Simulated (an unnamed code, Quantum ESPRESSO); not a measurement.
# Strain gauge factor of the direct gap in a 1T-MgI₂ monolayer, and its extrapolation to 3 % compression

## Problem

A sheet of 1T-MgI₂, one layer of a layered halide, is stretched or compressed equally along both in-plane directions, as a mismatched substrate might do. Anyone who wants to tune its optical absorption by strain needs to know how fast the direct gap moves, and how far a few known points may be extended.

The least direct gap is the smallest vertical distance between a filled and an empty band on the k mesh. It was computed at four strains with Quantum ESPRESSO 7.5 (plane-wave DFT, PBE, GBRV ultrasoft pseudopotentials, 12×12×1 mesh). The unstrained sheet had been relaxed with the unnamed code (PBE, PAW). For each strain the in-plane lattice was scaled and the heights of the atoms were held. A fifth run, at −3 %, is withheld.

| quantity | symbol | value | unit | origin |
| --- | --- | --- | --- | --- |
| strain of the withheld run | ε^* | −3 | % | setting of the series |
| gap at −1.5 % (first fitted row) | E_a | 4.082 | eV | computed [1] |
| gap at 3 % (last fitted row) | E_b | 3.768 | eV | computed [1] |

[1] Computed: Quantum ESPRESSO 7.5, plane-wave DFT, PBE, GBRV ultrasoft pseudopotentials.

The four known runs, with the band edges measured from the vacuum level, are these:

Band edges from the vacuum level in the fitted rows, and both gaps (computed: Quantum ESPRESSO 7.5, plane-wave DFT, PBE, GBRV ultrasoft pseudopotentials):

| ε (%) | valence top (eV) | conduction bottom (eV) | fundamental gap (eV) | least direct gap (eV) |
| --- | --- | --- | --- | --- |
| −1.5 | −6.369 | −2.720 | 3.648 | 4.082 |
| 0 | −6.470 | −2.819 | 3.650 | 3.982 |
| 1.5 | −6.559 | −2.916 | 3.643 | 3.877 |
| 3 | −6.639 | −3.012 | 3.628 | 3.768 |

(a) Find the gauge factor of the direct gap by least squares. Does it also describe the fundamental gap?

(b) Extend the straight line to −3 % and estimate its uncertainty from the scatter.

(c) Repeat the prediction with a power law in the lattice constant.

(d) Repeat it with a parabola.

(e) Compare the three with the withheld run and explain the miss.

## Solution

### Deformation potentials and the slope

To first order in the strain ε, each of the two levels joined by the direct transition moves by its own deformation potential. Their distance then follows

E_g = E₀ + Dε

where D is the difference of the two potentials. Two approximations enter here: terms in ε² are dropped, and the same pair of states is assumed to form the least gap at every strain.

With u and w the strain and the gap less their means, least squares makes Σ(w − Du)² smallest. Setting its derivative with respect to D to zero gives D = S_xy/S_xx, with S_xy = Σuw and S_xx = Σu².

Fitted rows; u = ε less its mean, w = E_g less its mean; the sums of the last two columns are S_xx and S_xy (computed: Quantum ESPRESSO 7.5, plane-wave DFT, PBE, GBRV ultrasoft pseudopotentials):

| row | ε (%) | E_g (eV) | u | w | u² | u·w |
| --- | --- | --- | --- | --- | --- | --- |
| 1 | −1.5 | 4.082 | −2.25 | 0.1548 | 5.062 | −0.34830 |
| 2 | 0.0 | 3.982 | −0.75 | 0.0548 | 0.562 | −0.04110 |
| 3 | 1.5 | 3.877 | 0.75 | −0.0502 | 0.562 | −0.03765 |
| 4 | 3.0 | 3.768 | 2.25 | −0.1592 | 5.062 | −0.35820 |
| sum | 3.0 | 15.709 |  |  | 11.248 | −0.78525 |
| mean | 0.75 | 3.9272 |  |  |  |  |

D = (−0.78525 eV·%)/(11.248 %²) = −0.0698 eV per % = −69.8 meV per %

Per unit strain this is

D₁ = 100 × (−0.0698 eV) = −6.98 eV

The line passes through the means, so

E₀ = 3.9272 − (−0.0698) × 0.75 = 3.9796 eV

This gauge factor doesn't describe the fundamental gap, which is indirect at all four strains. From −1.5 % to 3 % the valence top sinks by about 0.27 eV and the conduction bottom by about 0.29 eV. The two shifts nearly cancel, and the fundamental gap changes by only about 0.02 eV. The direct gap falls by about 0.31 eV over the same range.

### The straight line under compression

At the withheld strain the line gives

E∗_lin = 3.9796 + (−0.0698) × (−3) = 4.189 eV

Its residuals at the known strains are small but ordered:

Residuals of the line, E_g less (intercept + slope × ε) (arithmetic):

| ε | E_g | line | residual |
| --- | --- | --- | --- |
| −1.5 | 4.082 | 4.0843 | −0.0023 |
| 0.0 | 3.982 | 3.9796 | 0.0024 |
| 1.5 | 3.877 | 3.8749 | 0.0021 |
| 3.0 | 3.768 | 3.7702 | −0.0022 |

Both ends lie below the line and both middle points above it, so the gap curves downwards. The scatter s is found by squaring the four residuals, adding them, dividing by 4 − 2 = 2 and taking the root, which gives s = 0.0032 eV. The standard error of a prediction also contains the uncertainty of the mean and of the slope:

σ_pred = s√[1 + 1/4 + (−3 − 0.75)²/S_xx]

σ_pred = 0.0032 × √(1 + 0.25 + 14.06/11.248) = 0.0051 eV

The scatter of computed points is misfit and rounding, not random error, so this figure is a guide without a confidence level.

### A gap that scales with the lattice

Hopping integrals and bonding–antibonding splittings fall roughly as powers of the bond length. If the whole gap did so with the lattice constant, it would obey

E_g = E₀(1 + ε)^(−p) ≈ E₀[1 − pε + p(p + 1)ε²/2]

Here ε is a pure number. The first and last known points fix the exponent:

p = −ln(3.768/4.082)/ln(1.03/0.985) = 0.08004/ln(1.03/0.985) = 1.79

Starting from the gap at −1.5 %,

E∗_pow = 4.082 × (0.97/0.985)^(−1.79) = 4.196 eV

The expansion shows the weakness of this form. A gap that falls under tension needs a positive p, and the curvature is then upwards, against the trend of the known points. In an ionic halide much of the gap comes from the difference between atomic levels in the crystal field, which need not scale as a hopping integral.

### Freeing the curvature

For equally spaced strains a parabola has a constant second difference. Taken towards compression, the first and last steps of the series give its mean:

δ̄² = [(4.082 − 3.982) − (3.877 − 3.768)]/2 = (0.100 − 0.109)/2 = −0.0045 eV

The superscript marks a second difference, not a square. The next gap is the last one plus the last step plus this constant:

E∗_par = 4.082 + 0.100 − 0.0045 = 4.177 eV

The sum is 4.1775 eV before the last digit is dropped.

| step | symbol | value | unit |
| --- | --- | --- | --- |
| slope of the gap | D | −0.0698 | eV per % |
| gap at zero strain on the line | E_0 | 3.9796 | eV |
| scatter about the line | s | 0.0032 | eV |
| gauge factor of the gap | D | −69.8 | meV per % |
| the same per unit strain | D_1 | −6.98 | eV |
| predicted gap, straight line | E^*_lin | 4.189 | eV |
| standard error of a prediction at the withheld row | σ_pred | 0.0051 | eV |
| exponent of the power law through the first and last fitted rows | p | 1.79 | – |
| predicted gap, power law | E^*_pow | 4.196 | eV |
| mean second difference of the four rows | δ̄^2 | −0.0045 | eV |
| predicted gap, parabola: last row plus last step plus the second difference | E^*_par | 4.177 | eV |

### What happens at −3 %

The reference is the full calculation at the withheld strain, made at the same level as the four known runs.

| quantity | model | reference value | unit | model less reference |
| --- | --- | --- | --- | --- |
| least direct gap on the mesh at −3 %, parabola | 4.177 | 4.160 (a) | eV | +0.017 |
| least direct gap on the mesh at −3 %, straight line | 4.189 | 4.160 (a) | eV | +0.029 |
| least direct gap on the mesh there, power law | 4.196 | 4.160 (a) | eV | +0.036 |

(a) Full calculation of the withheld strain, by Quantum ESPRESSO 7.5, plane-wave DFT, PBE, GBRV ultrasoft pseudopotentials.

All three predictions are too high. The computed gap rises by about 0.18 eV from the unstrained sheet; the parabola misses by about a tenth of that shift, the line by a sixth and the power law by a fifth. The line's miss is nearly six times its standard error.

Part of that miss is the smooth curvature already visible in the residuals. Allowing for it, as the parabola does, lowers the prediction by 0.012 eV and leaves 0.017 eV.

The remainder points to a break in the series. Towards compression the steps between known gaps shrink slowly, from 0.109 eV for the first to 0.100 eV for the third, but the step to the withheld run is only 0.078 eV. Rounding to 1 meV can't produce such a drop.

A change of the states that form the least gap would explain it. The least direct gap is the lowest of many vertical transitions; when another one becomes the lowest, the curve bends down abruptly, which is the sign seen here. This cause is argued from the shape of the series, not shown by it.

The gauge factor of −69.8 meV per % therefore serves between −1.5 % and 3 %. Between −1.5 % and −3 % the average is nearer −50 meV per %.

### Range of validity

- **Strain:** The linear law holds for small, equal strain in both directions while the same two states form the gap. Beyond a crossing, each transition needs its own line. Unequal strain can also split degenerate levels.
- **Thickness:** The value of D belongs to fixed atomic heights. A real sheet thins when stretched, and this relaxation changes the gauge factor seen in an experiment.
- **Temperature:** The law describes a static lattice. On heating, thermal expansion and electron–phonon coupling add shifts of their own.
- **Size:** It applies to an extended sheet. In flakes a few nanometres wide, confinement and edge states take over.
- **Doping:** It applies to a nearly neutral sheet. At high carrier density, band filling and screening move the absorption edge.
- **Coupling:** Neighbouring layers or a strongly bound substrate mix with the outer iodine orbitals and alter D. Spin–orbit coupling, left out here, is strong in iodine; it splits the valence states and can change the strain at which another transition becomes the lowest.
- **Size of the gap:** PBE gaps are too small, so the shifts deserve more trust than the absolute energies.

Measured cost of this study's runs, whether or not they are used above (PBE, MgI2), on shared hosts:

| program | run | atoms | k-mesh | cutoff | hardware | wall time |
| --- | --- | --- | --- | --- | --- | --- |
| unnamed code | cell relaxation | 3 | 6×6×1 | 420 eV | 4 threads of Arm Neoverse V2 | 6.3 s |
